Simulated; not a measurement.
# Honeycomb GeSe bilayer (like faces together) in a perpendicular field, part 2 of 4

Wanted: the out-of-plane response of the honeycomb GeSe bilayer (like faces together). A positive field points along +c.

Plane-wave DFT, PBE-D3(BJ), built-in PAW (the session's first sound run).

So far. Step 2 (Relaxing the slab): The lattice constant a goes from 3.670 to 3.715 Å.

### 3. Atoms held, field 0, start network

A sawtooth potential applies the field, turning back in the middle of the vacuum. With the dipole correction the typed value is the field outside the slab. The induced dipole is small, so the SCF threshold is tight.

The cell differs from the one that the last finished run ended in (c 42.800 → 23.406 Å).

File input.yaml:

```yaml
crystal:
  lattice:
    - [3.7153145482, 0.0, 0.0]
    - [-1.8576572741, 3.2175567818, 0.0]
    - [0.0, 0.0, 23.4060931655]
  atoms:
    - { symbol: Se, position: [0.6666666667, 0.3333333333, 0.38451526] }
    - { symbol: Ge, position: [0.3333333333, 0.6666666667, 0.4452983526] }
    - { symbol: Se, position: [0.0, 0.0, 0.61548474] }
    - { symbol: Ge, position: [0.6666666667, 0.3333333333, 0.5552328629] }
kpoints:
  mp_grid: { grid: [18, 18, 1] }
  band_path:
    path: [[0, 0, 0], [0.5, 0, 0], [0.33333333, 0.33333333, 0], [0, 0, 0]]
    npoints: 16
hamiltonian:
  xc: pbe
  dispersion: d3bj
scf:
  occupations: { method: fermi_dirac, width: 0.05 }
  convergence: { dr2_threshold: 1.0e-10 }
efield:
  axis: 3
  dipole_correction: true
  ramp_position: 0.97
  ramp_width: 0.06
  amplitude: 0
output:
  dos: { projected: true, e_range: [-6, 5] }
  bader: true
  write_potential: true
  write_density: true
  volumetric_format: npy
  elf: true
```

On the command line:

```sh
> dft run input.yaml --threads 4 --pin off --max-ram 6144MiB --backend cpu --events-out ev --progress --plain --runs-dir out
```

Numbers of over 12 decimals in the logs are rounded to 6 here.

The program printed:

```text
[...]
Crystal: 4 atoms, lattice volume = 279.802 Å³
Basis set: ecut = 420 eV, 5515 PW (Γ)
Bands: 36, of which v1, the nominal top of the filled ones, is band 30 counted from 1 (29 counted from 0)
Symmetry: 6 space group operations
[...]
k-points: 37 of 324 (time reversal used)
[...]
SCF iter   1: F=—  HF=-19530.005808 eV  |F-HF|=—  |Δ(HF+E_count)|=         —  Δρ=1.19e-3  dr2=1.02e-2  ethr=1.77e-3  p=-0.021 e·Å  D=-1.34e-2 V/Å  ΔV_dip=0.31 eV  dr2_dipole=2.56e-3  V_vac-E_F(+/−)=4.91/4.59 eV  ⟨swp⟩=8.0  Hψ=5880  notcnv=0  defer=1
efield: sawtooth ramp at fractional position 0.9700 (set: `efield.ramp_position`, or a place that a band, a saddle search or an elastic batch's reference lends), width 0.0600; the density the first Hamiltonian is built on has a dipole p = -0.021 e·Å; the dipole correction subtracts the counter field D = -1.34e-2 V/Å, which shifts the + side's vacuum level by +0.31 eV against the − side's; the planar-averaged density in the ramp window peaks in size at 6.6e-6 e/Å³
[...]
SCF iter   2: F=—  HF=-19530.007925 eV  |F-HF|=—  |Δ(HF+E_count)|=   2.12e-3  Δρ=1.06e-3  dr2=2.89e-2  ethr=1.70e-5  p=-0.000 e·Å  D=-1.08e-4 V/Å  ΔV_dip=0.00 eV  dr2_dipole=1.07e-2  V_vac-E_F(+/−)=4.66/4.65 eV  ⟨swp⟩=2.2  Hψ=2142  notcnv=0  defer=29
[...]
SCF iter  11: F=-19530.006182 eV  HF=-19530.006182 eV  |F-HF|=0.00e0  |Δ(HF+E_count)|=   6.54e-9  Δρ=1.30e-7  dr2=7.93e-11  ethr=1.00e-12  p=-0.012 e·Å  D=-7.60e-3 V/Å  ΔV_dip=0.18 eV  dr2_dipole=4.22e-13  V_vac-E_F(+/−)=4.64/4.46 eV  ⟨swp⟩=7.0  Hψ=4034  notcnv=0
SCF 1 converged in 11 iterations: F = -19530.006182 eV  dr2 = 7.93e-11
[...]
NSCF: frozen V_eff on 49 k-points
efield: sawtooth ramp at fractional position 0.9700 (kept from the solve that this one continues, or follows in the run), width 0.0600; the density the first Hamiltonian is built on has a dipole p = -0.012 e·Å; the dipole correction subtracts the counter field D = -7.60e-3 V/Å, which shifts the + side's vacuum level by +0.18 eV against the − side's; the planar-averaged density in the ramp window peaks in size at 4.9e-6 e/Å³
[...]
SCF converged after 11 iterations
Free energy (F): -19530.006182 eV
[...]
Internal energy: -19530.006113 eV  (E = F + TS)
E sigma→0 (E₀):  -19530.006147 eV
Entropy (-TS):   -0.000069 eV (-0.017 meV/atom)
Fermi energy:    0.009799 eV
Dipole field:    D = -0.007606 V/Å  (p = -0.011760 e·Å, saw-weighted, corrected)
Work function:   Φ+ = 4.6370 eV   Φ− = 4.4590 eV
Levels:          The Fermi level and band energies are counted from a zero that moves with the ramp; work functions are not
[...]
--- Band table (eV; the first three rows and the last of 37) ---
  k-point 0: bands = [... 26 lower, -1.8228, -1.6554, -1.6554, -0.7781, 0.5961, 2.5235, 2.5235, 2.8522, ... 2 higher]
  k-point 1: bands = [... 26 lower, -1.9892, -1.8836, -1.7124, -0.5708, 0.8734, 2.3450, 2.5592, 2.9834, ... 2 higher]
  k-point 2: bands = [... 26 lower, -2.2600, -2.0480, -1.8667, -0.3785, 1.2834, 2.0300, 2.6408, 2.9276, ... 2 higher]
  k-point 36: bands = [... 26 lower, -3.9336, -3.4760, -2.7798, -2.2448, 0.5836, 1.3008, 2.6212, 3.7712, ... 2 higher]
--- Bader charges: 4 sites ---
  site symbol  charge [e]  shift [e]
     0     Se     -0.5413     0.0013
     1     Ge      0.5488     0.0013
     2     Se     -0.5547     0.0013
     3     Ge      0.5472     0.0013
  estimated error of the sums over rays = 2.6e-4 e
```

Run time: 23 s. Hardware: 4 threads of Arm Neoverse V1, shared host; peak memory 0.78 GiB; 91 s of CPU time.

The column dr2 measures how far the density is from self-consistency, as an energy; F and HF (Harris–Foulkes) agree once it is small.

This step gave:

* dipole along the normal: -0.01176 e·Å
* gap along the path: 0.6862 eV
* smallest direct gap along the path: 1.374 eV
* step between the vacuum levels: 0.1780 eV
* ionisation energy, upper face: 4.988 eV
* electron affinity, upper face: 4.302 eV
* ionisation energy, lower face: 4.810 eV
* gap, the smaller of path and mesh: 0.6862 eV

Running mean over a fixed 2.8 Å (it still follows the layers) of the planar mean; the ramp of the sawtooth is left out. Table of electron's electrostatic potential energy less the Fermi level by z:

```csv
z (Å),electron's electrostatic potential energy less the Fermi level (eV)
3.0,4.46
3.5,4.46
4.0,4.46
4.5,4.46
5.0,4.46
5.5,4.45
6.0,4.41
6.5,4.25
7.0,3.58
7.5,2.25
8.0,0.665
8.5,-1.18
9.0,-3.19
9.5,-4.87
10.0,-4.94
10.5,-4.00
11.0,-3.15
11.5,-2.93
12.0,-2.89
12.5,-3.16
13.0,-4.04
13.5,-4.87
14.0,-4.49
14.5,-2.68
15.0,-0.672
15.5,1.15
16.0,2.69
16.5,3.95
17.0,4.48
17.5,4.60
18.0,4.63
18.5,4.63
19.0,4.64
19.5,4.64
20.0,4.64
```

The density of states has structure finer than the step of the table below, so its rows give means over 0.25 eV, whole bins alone (the curve runs from -6 to 2.33 eV). Peaks (eV: height): -4.810: 11.2, -3.570: 5.79, -2.690: 6.23, -2.280: 5.73, -2.090: 13.7, 1.390: 7.38, 2.240: 5.90.

Density of states against energy, zero at the Fermi level of the run, which the smearing sets inside the gap; means over each step:

```csv
energy (eV),density of states (states/eV a cell)
-5.50,0
-5.25,0.202
-5.00,2.33
-4.75,4.40
-4.50,1.66
-4.25,3.80
-4.00,3.02
-3.75,2.39
-3.50,3.69
-3.25,2.74
-3.00,2.39
-2.75,3.49
-2.50,2.92
-2.25,3.88
-2.00,5.59
-1.75,1.59
-1.50,0.818
-1.25,0.635
-1.00,0.559
-0.75,0.585
-0.50,1.15
-0.25,0.132
0.00,0
0.25,0.0579
0.50,1.42
0.75,2.15
1.00,2.88
1.25,2.66
1.50,3.07
1.75,1.99
2.00,2.04
```

Projected DOS per atom over height of the atomic layer and energy from the Fermi level. Layers: Se Ge Ge Se from below.

Ten even steps from '_' (0.00 states/eV) to '@' (1.77 states/eV), each cell a mean:
```
::++++::
..----::
----++--
--++--::
::==....
________
________
..____..
______..
____....
____..::
##--++@@
**--::==
**==::==
++::::++
++::--%%
++::::==
++::--++
++==--==
--::..::
________
________
```
Columns: height of the atomic layer (Å) from 9 to 14.4 (not evenly spaced); rows upwards: energy from the Fermi level (eV) from -5.96 to 2.32.

Electronic bands along the path, in eV, zero at the Fermi level of the run, which the smearing sets inside the gap:

```csv
point,band 27,band 28,band 29,band 30,band 31,band 32,band 33,band 34
Γ,-1.83,-1.67,-1.67,-0.79,0.59,2.51,2.51,2.84
halfway,-2.65,-2.44,-2.09,-1.02,0.74,1.67,2.73,3.28
M,-3.24,-3.00,-2.78,-2.17,0.47,0.95,2.56,2.65
halfway,-3.94,-3.59,-2.71,-2.06,0.98,1.38,2.17,3.43
K,-3.94,-3.49,-2.79,-2.25,0.57,1.29,2.61,3.76
halfway,-3.44,-3.25,-2.03,-1.00,1.30,2.12,2.20,3.16
Γ,-1.83,-1.67,-1.67,-0.79,0.59,2.51,2.51,2.84
```

Electrostatic potential energy in the ca plane at fractional y = 0.333, with atoms of Se and Ge within 0.2 Å of it. With pseudopotentials it is smooth inside the atoms' cores, unlike the true potential.

Values in eV, 6 rows by 16 columns, each cell a mean:
```
  5   5   5   5   5   4  -2 -14  -3   2  -3 -16  -3   3   4   5
  5   5   5   5   5   4  -9 -11  -9   2 -11 -26 -10   3   4   5
  5   5   5   5   5   4  -7 -15  -8   2  -9 -26  -8   3   4   5
  5   5   5   5   5   4   1  -8  -2   1   0  -9  -2   2   4   5
  5   5   5   5   4   4   4   2  -4  -2   2   1  -3   0   4   5
  5   5   5   5   4   4   3   1  -3  -1   2   0  -2   0   4   5
```
Columns run along c (16.0 Å, from fractional 0.07 to 0.76 of the cell; values clipped at the 3rd and 97th percentile), rows up along a (3.7 Å). Atoms in or near the plane, at fractional coordinates: Se at (0.38, 0.67), Ge at (0.56, 0.67).

ELF in the ca plane at fractional y = 0.333, with atoms of Se and Ge within 0.2 Å of it. It is the smooth field of the valence electrons, not physical close to the nuclei.

Ten even steps from '0' (0.00) to '9' (0.86), each cell a mean:
```
00000000000000135788887632124654455543210000
00000000000001258999788631137642333321000000
00000000000001369996347741157510132100000000
00000000000001369996247741157510022100000000
00000000000001358998778731137642233211000000
00000000000000136889887632125654445543210000
00000000000000012456665444322343467776421000
00000000000000000011233345531112467887642000
00000000000000000001123345631012467888642000
00000000000000001345655444421233467776531000
```
Columns run along c (16.0 Å, from fractional 0.07 to 0.76 of the cell), rows up along a (3.7 Å). Atoms in or near the plane, at fractional coordinates: Se at (0.38, 0.67), Ge at (0.56, 0.67).

Valence density in the ca plane at fractional y = 0.333, with atoms of Se and Ge within 0.2 Å of it. It is the smooth field of the valence electrons, not physical close to the nuclei.

Ten steps, logarithmic in the rise over the least value, from '0' (0 e/Å³) to '9' (32 e/Å³), each cell a mean:
```
00000000000000000011221100000111111100000000
00000000000000000124542100001235321000000000
00000000000000000137974100001379731000000000
00000000000000000137984100001379731000000000
00000000000000000124652100001246421000000000
00000000000000000012221100000112111000000000
00000000000000000001111110000001111110000000
00000000000000000000000111000000011110000000
00000000000000000000000111000000011110000000
00000000000000000000111110000000111110000000
```
Columns run along c (16.0 Å, from fractional 0.07 to 0.76 of the cell), rows up along a (3.7 Å). Atoms in or near the plane, at fractional coordinates: Se at (0.38, 0.67), Ge at (0.56, 0.67).

The gap is 0.69 eV, with the valence edge 4.99 eV and the conduction edge 4.30 eV under the upper vacuum level.

### 4. Atoms held, field 0.03 V/Å

Edit input.yaml of step 3 so:

```diff
@@ -26,6 +26,4 @@
   ramp_width: 0.06
-  amplitude: 0
+  amplitude: 0.03
 output:
-  dos: { projected: true, e_range: [-6, 5] }
-  bader: true
   write_potential: true
@@ -33,2 +31 @@
   volumetric_format: npy
-  elf: true
```

The program printed:

```text
[...]
Crystal: 4 atoms, lattice volume = 279.802 Å³
Basis set: ecut = 420 eV, 5515 PW (Γ)
Bands: 36, of which v1, the nominal top of the filled ones, is band 30 counted from 1 (29 counted from 0)
Symmetry: 6 space group operations
[...]
k-points: 37 of 324 (time reversal used)
[...]
k-point 0: bands = [... 26 lower, -1.8262, -1.6522, -1.6522, -0.7784, 0.5968, 2.5226, 2.5226, 2.8524, ... 2 higher]
  k-point 1: bands = [... 26 lower, -1.9858, -1.8869, -1.7092, -0.5710, 0.8739, 2.3439, 2.5582, 2.9826, ... 2 higher]
  k-point 2: bands = [... 26 lower, -2.2603, -2.0510, -1.8637, -0.3785, 1.2835, 2.0289, 2.6400, 2.9290, ... 2 higher]
  k-point 36: bands = [... 26 lower, -3.9369, -3.4713, -2.7823, -2.2437, 0.5814, 1.3023, 2.6210, 3.7730, ... 2 higher]
[key lines of the parts left out:]
SCF converged after 15 iterations
Free energy (F): -19530.006053 eV
Fermi energy:    0.009163 eV
Dipole field:    D = 0.002023 V/Å  (p = 0.003128 e·Å, saw-weighted, corrected)
```

The job ended after 19 s (4 threads; peak memory 0.77 GiB).

The dipole is 0.00313 e·Å, 0.0149 e·Å from its value without field, and the gap 0.685 eV.

### 5. Atoms held, field -0.03 V/Å

Edit input.yaml of step 4 so:

```diff
@@ -26,3 +26,3 @@
   ramp_width: 0.06
-  amplitude: 0.03
+  amplitude: -0.03
 output:
```

The program printed:

```text
[...]
Crystal: 4 atoms, lattice volume = 279.802 Å³
Basis set: ecut = 420 eV, 5515 PW (Γ)
Bands: 36, of which v1, the nominal top of the filled ones, is band 30 counted from 1 (29 counted from 0)
Symmetry: 6 space group operations
[...]
k-points: 37 of 324 (time reversal used)
[...]
k-point 0: bands = [... 26 lower, -1.8196, -1.6588, -1.6588, -0.7780, 0.5954, 2.5244, 2.5244, 2.8519, ... 2 higher]
  k-point 1: bands = [... 26 lower, -1.9926, -1.8805, -1.7156, -0.5708, 0.8728, 2.3459, 2.5599, 2.9840, ... 2 higher]
  k-point 2: bands = [... 26 lower, -2.2598, -2.0450, -1.8697, -0.3787, 1.2832, 2.0309, 2.6415, 2.9259, ... 2 higher]
  k-point 36: bands = [... 26 lower, -3.9305, -3.4808, -2.7773, -2.2459, 0.5857, 1.2991, 2.6213, 3.7692, ... 2 higher]
[key lines of the parts left out:]
SCF converged after 15 iterations
Free energy (F): -19530.006758 eV
Fermi energy:    0.010334 eV
Dipole field:    D = -0.017234 V/Å  (p = -0.026649 e·Å, saw-weighted, corrected)
```

Run time: 19 s. Hardware: 4 threads; peak memory 0.77 GiB.

The dipole is -0.0266 e·Å, -0.0149 e·Å from its value without field, and the gap 0.688 eV.

### 6. Atoms held, field 0.15 V/Å

Edit input.yaml of step 5 so:

```diff
@@ -24,5 +24,5 @@
   dipole_correction: true
-  ramp_position: 0.97
-  ramp_width: 0.06
-  amplitude: -0.03
+  ramp_position: 0.953
+  ramp_width: 0.094
+  amplitude: 0.15
 output:
```

The program printed:

```text
[...]
Crystal: 4 atoms, lattice volume = 279.802 Å³
Basis set: ecut = 420 eV, 5515 PW (Γ)
Bands: 36, of which v1, the nominal top of the filled ones, is band 30 counted from 1 (29 counted from 0)
Symmetry: 6 space group operations
[...]
k-points: 37 of 324 (time reversal used)
[...]
k-point 0: bands = [... 26 lower, -1.8408, -1.6400, -1.6400, -0.7803, 0.5985, 2.5176, 2.5176, 2.8518, ... 2 higher]
  k-point 1: bands = [... 26 lower, -1.9731, -1.9012, -1.6974, -0.5728, 0.8750, 2.3379, 2.5535, 2.9782, ... 2 higher]
  k-point 2: bands = [... 26 lower, -2.2623, -2.0646, -1.8526, -0.3792, 1.2827, 2.0226, 2.6357, 2.9324, ... 2 higher]
  k-point 36: bands = [... 26 lower, -3.9508, -3.4535, -2.7934, -2.2403, 0.5717, 1.3073, 2.6189, 3.7794, ... 2 higher]
[key lines of the parts left out:]
SCF converged after 14 iterations
Free energy (F): -19530.010002 eV
Fermi energy:    0.005591 eV
Dipole field:    D = 0.040539 V/Å  (p = 0.062685 e·Å, saw-weighted, corrected)
```

The job ended after 19 s (4 threads; peak memory 0.77 GiB).

The dipole is 0.0627 e·Å, 0.0744 e·Å from its value without field, and the gap 0.678 eV.

### 7. Single point, field 0.25 V/Å

Edit input.yaml of step 6 so:

```diff
@@ -26,3 +26,3 @@
   ramp_width: 0.094
-  amplitude: 0.15
+  amplitude: 0.25
 output:
```

The program printed:

```text
[...]
Crystal: 4 atoms, lattice volume = 279.802 Å³
Basis set: ecut = 420 eV, 5515 PW (Γ)
Bands: 36, of which v1, the nominal top of the filled ones, is band 30 counted from 1 (29 counted from 0)
Symmetry: 6 space group operations
[...]
k-points: 37 of 324 (time reversal used)
[...]
k-point 0: bands = [... 26 lower, -1.8542, -1.6309, -1.6309, -0.7832, 0.5989, 2.5120, 2.5120, 2.8496, ... 2 higher]
  k-point 1: bands = [... 26 lower, -1.9633, -1.9144, -1.6885, -0.5755, 0.8748, 2.3309, 2.5480, 2.9712, ... 2 higher]
  k-point 2: bands = [... 26 lower, -2.2650, -2.0773, -1.8442, -0.3811, 1.2808, 2.0148, 2.6307, 2.9313, ... 2 higher]
  k-point 36: bands = [... 26 lower, -3.9637, -3.4398, -2.8039, -2.2385, 0.5624, 1.3102, 2.6158, 3.7833, ... 2 higher]
[key lines of the parts left out:]
SCF converged after 14 iterations
Free energy (F): -19530.018754 eV
Fermi energy:    0.001345 eV
Dipole field:    D = 0.072662 V/Å  (p = 0.112356 e·Å, saw-weighted, corrected)
```

Run time: 19 s. Hardware: 4 threads; peak memory 0.77 GiB; 74 s of CPU time.

The dipole is 0.112 e·Å, 0.124 e·Å from its value without field, and the gap 0.672 eV.

### 8. Single point, field -0.25 V/Å

Edit input.yaml of step 7 so:

```diff
@@ -26,4 +26,6 @@
   ramp_width: 0.094
-  amplitude: 0.25
+  amplitude: -0.25
 output:
+  dos: { projected: true, e_range: [-6, 5] }
+  bader: true
   write_potential: true
@@ -31 +33,2 @@
   volumetric_format: npy
+  elf: true
```

The program printed:

```text
[...]
Crystal: 4 atoms, lattice volume = 279.802 Å³
Basis set: ecut = 420 eV, 5515 PW (Γ)
Bands: 36, of which v1, the nominal top of the filled ones, is band 30 counted from 1 (29 counted from 0)
Symmetry: 6 space group operations
[...]
k-points: 37 of 324 (time reversal used)
[...]
k-point 2: bands = [... 26 lower, -2.2607, -2.0277, -1.8932, -0.3828, 1.2788, 2.0324, 2.6429, 2.9042, ... 2 higher]
  k-point 36: bands = [... 26 lower, -3.9109, -3.5187, -2.7622, -2.2568, 0.5979, 1.2842, 2.6186, 3.7511, ... 2 higher]
--- Bader charges: 4 sites ---
  site symbol  charge [e]  shift [e]
     0     Se     -0.5250     0.0013
     1     Ge      0.5442     0.0013
     2     Se     -0.5708     0.0013
     3     Ge      0.5516     0.0013
  estimated error of the sums over rays = 2.6e-4 e
[key lines of the parts left out:]
SCF converged after 15 iterations
Free energy (F): -19530.024634 eV
Fermi energy:    0.011090 eV
Dipole field:    D = -0.087882 V/Å  (p = -0.135891 e·Å, saw-weighted, corrected)
```

Wall time 26 s (4 threads); peak memory 0.76 GiB.

The dipole is -0.136 e·Å, -0.124 e·Å from its value without field, and the gap 0.699 eV.

### 9. Response, atoms held

This step: plane-wave DFT, PBE-D3(BJ), built-in PAW; response to a field along the normal, atoms held.

The dipoles give the slope, and the difference of two potentials shows where the field is screened.

Numbers from this step:

```yaml
equivalent_conductor_thickness_p_eps_0ae: 7.512 Å
distance_between_the_outer_atoms: 5.406 Å
```

Table of dipole of the cell by applied field:

```csv
applied field (V/Å),dipole of the cell (e·Å)
-0.250,-0.136
-0.030,-0.0266
0.000,-0.0118
0.030,0.00313
0.150,0.0627
0.250,0.112
```

Local field over the applied field, running mean. From the potentials at -0.03 and 0.03 V/Å; running mean over 2.5 Å. Local field over applied field against z:

```csv
z (Å),local field over applied field
4.10,0.999
4.53,0.998
4.97,0.995
5.27,0.990
5.71,0.977
6.14,0.948
6.58,0.889
7.02,0.786
7.31,0.696
7.75,0.544
8.19,0.386
8.63,0.235
9.07,0.116
9.51,0.0511
9.80,0.0340
10.24,0.0322
10.68,0.0471
11.12,0.0665
11.56,0.0799
11.85,0.0804
12.29,0.0678
12.73,0.0480
13.17,0.0334
13.60,0.0372
13.90,0.0555
14.34,0.120
14.78,0.237
15.21,0.387
15.65,0.546
16.09,0.697
16.38,0.786
16.82,0.889
17.26,0.948
17.70,0.977
18.14,0.990
18.43,0.995
18.87,0.998
19.31,0.999
```

Electrons, planar mean, per unit field. The induced electron density by z:

```csv
z (Å),induced electron density (e/Å³ per V/Å)
4.5,8.8e-6
5.0,2.5e-5
5.5,7.1e-5
6.0,1.9e-4
6.5,4.9e-4
7.0,0.00119
7.5,0.00249
8.0,0.00343
8.5,0.00196
9.0,9.9e-4
9.5,5.7e-4
10.0,-4.1e-4
10.5,-7.2e-4
11.0,-2.9e-4
11.5,-2.0e-4
12.0,3.7e-4
12.5,1.9e-4
13.0,7.1e-4
13.5,3.1e-4
14.0,-6.3e-4
14.5,-0.00116
15.0,-0.00228
15.5,-0.00339
16.0,-0.00221
16.5,-0.00102
17.0,-4.2e-4
17.5,-1.6e-4
18.0,-5.9e-5
18.5,-2.1e-5
19.0,-7.4e-6
```

The smaller of the gaps on the path and on the k-mesh, counted as 0 under 0.03 eV. Gap against applied field:

```csv
applied field (V/Å),gap (eV)
-0.250,0.699
-0.030,0.688
0.000,0.686
0.030,0.685
0.150,0.678
0.250,0.672
```

By hand: between -0.03 and 0.03 V/Å the dipole changes by 0.02978 e·Å, a slope of 0.4963 e·Å²/V. A perfect conductor of thickness t has p = ε₀AEt, so t = 180.95 × 0.4963 / 11.954 = 7.51 Å (e/ε₀ = 180.95 V·Å, A in Å²).

The induced dipole is that of a conductor 7.51 Å thick.

(Part 2 of 4 ends here.)

[Logs are printed without paths, hosts, clocks, repeated set-up lines and the standing remarks that a program may print on its own settings, such as how far it seeks lower states.]

[Hosts, paths, dates, database ids (printed as entryN), source tags and the programs' standing remarks are cut or masked in the printed files.]

[Maps of the electrostatic potential energy from the program leave out the sawtooth potential of an applied field or a dipole correction, so their vacuum need not be flat; planar profiles and work functions include it.]

[The density of states shown here was stored with 400 of the rows of the run's finer table, so its peaks can read low, often by over a quarter, or be missed, and its means over a window can be off by a tenth or more.]
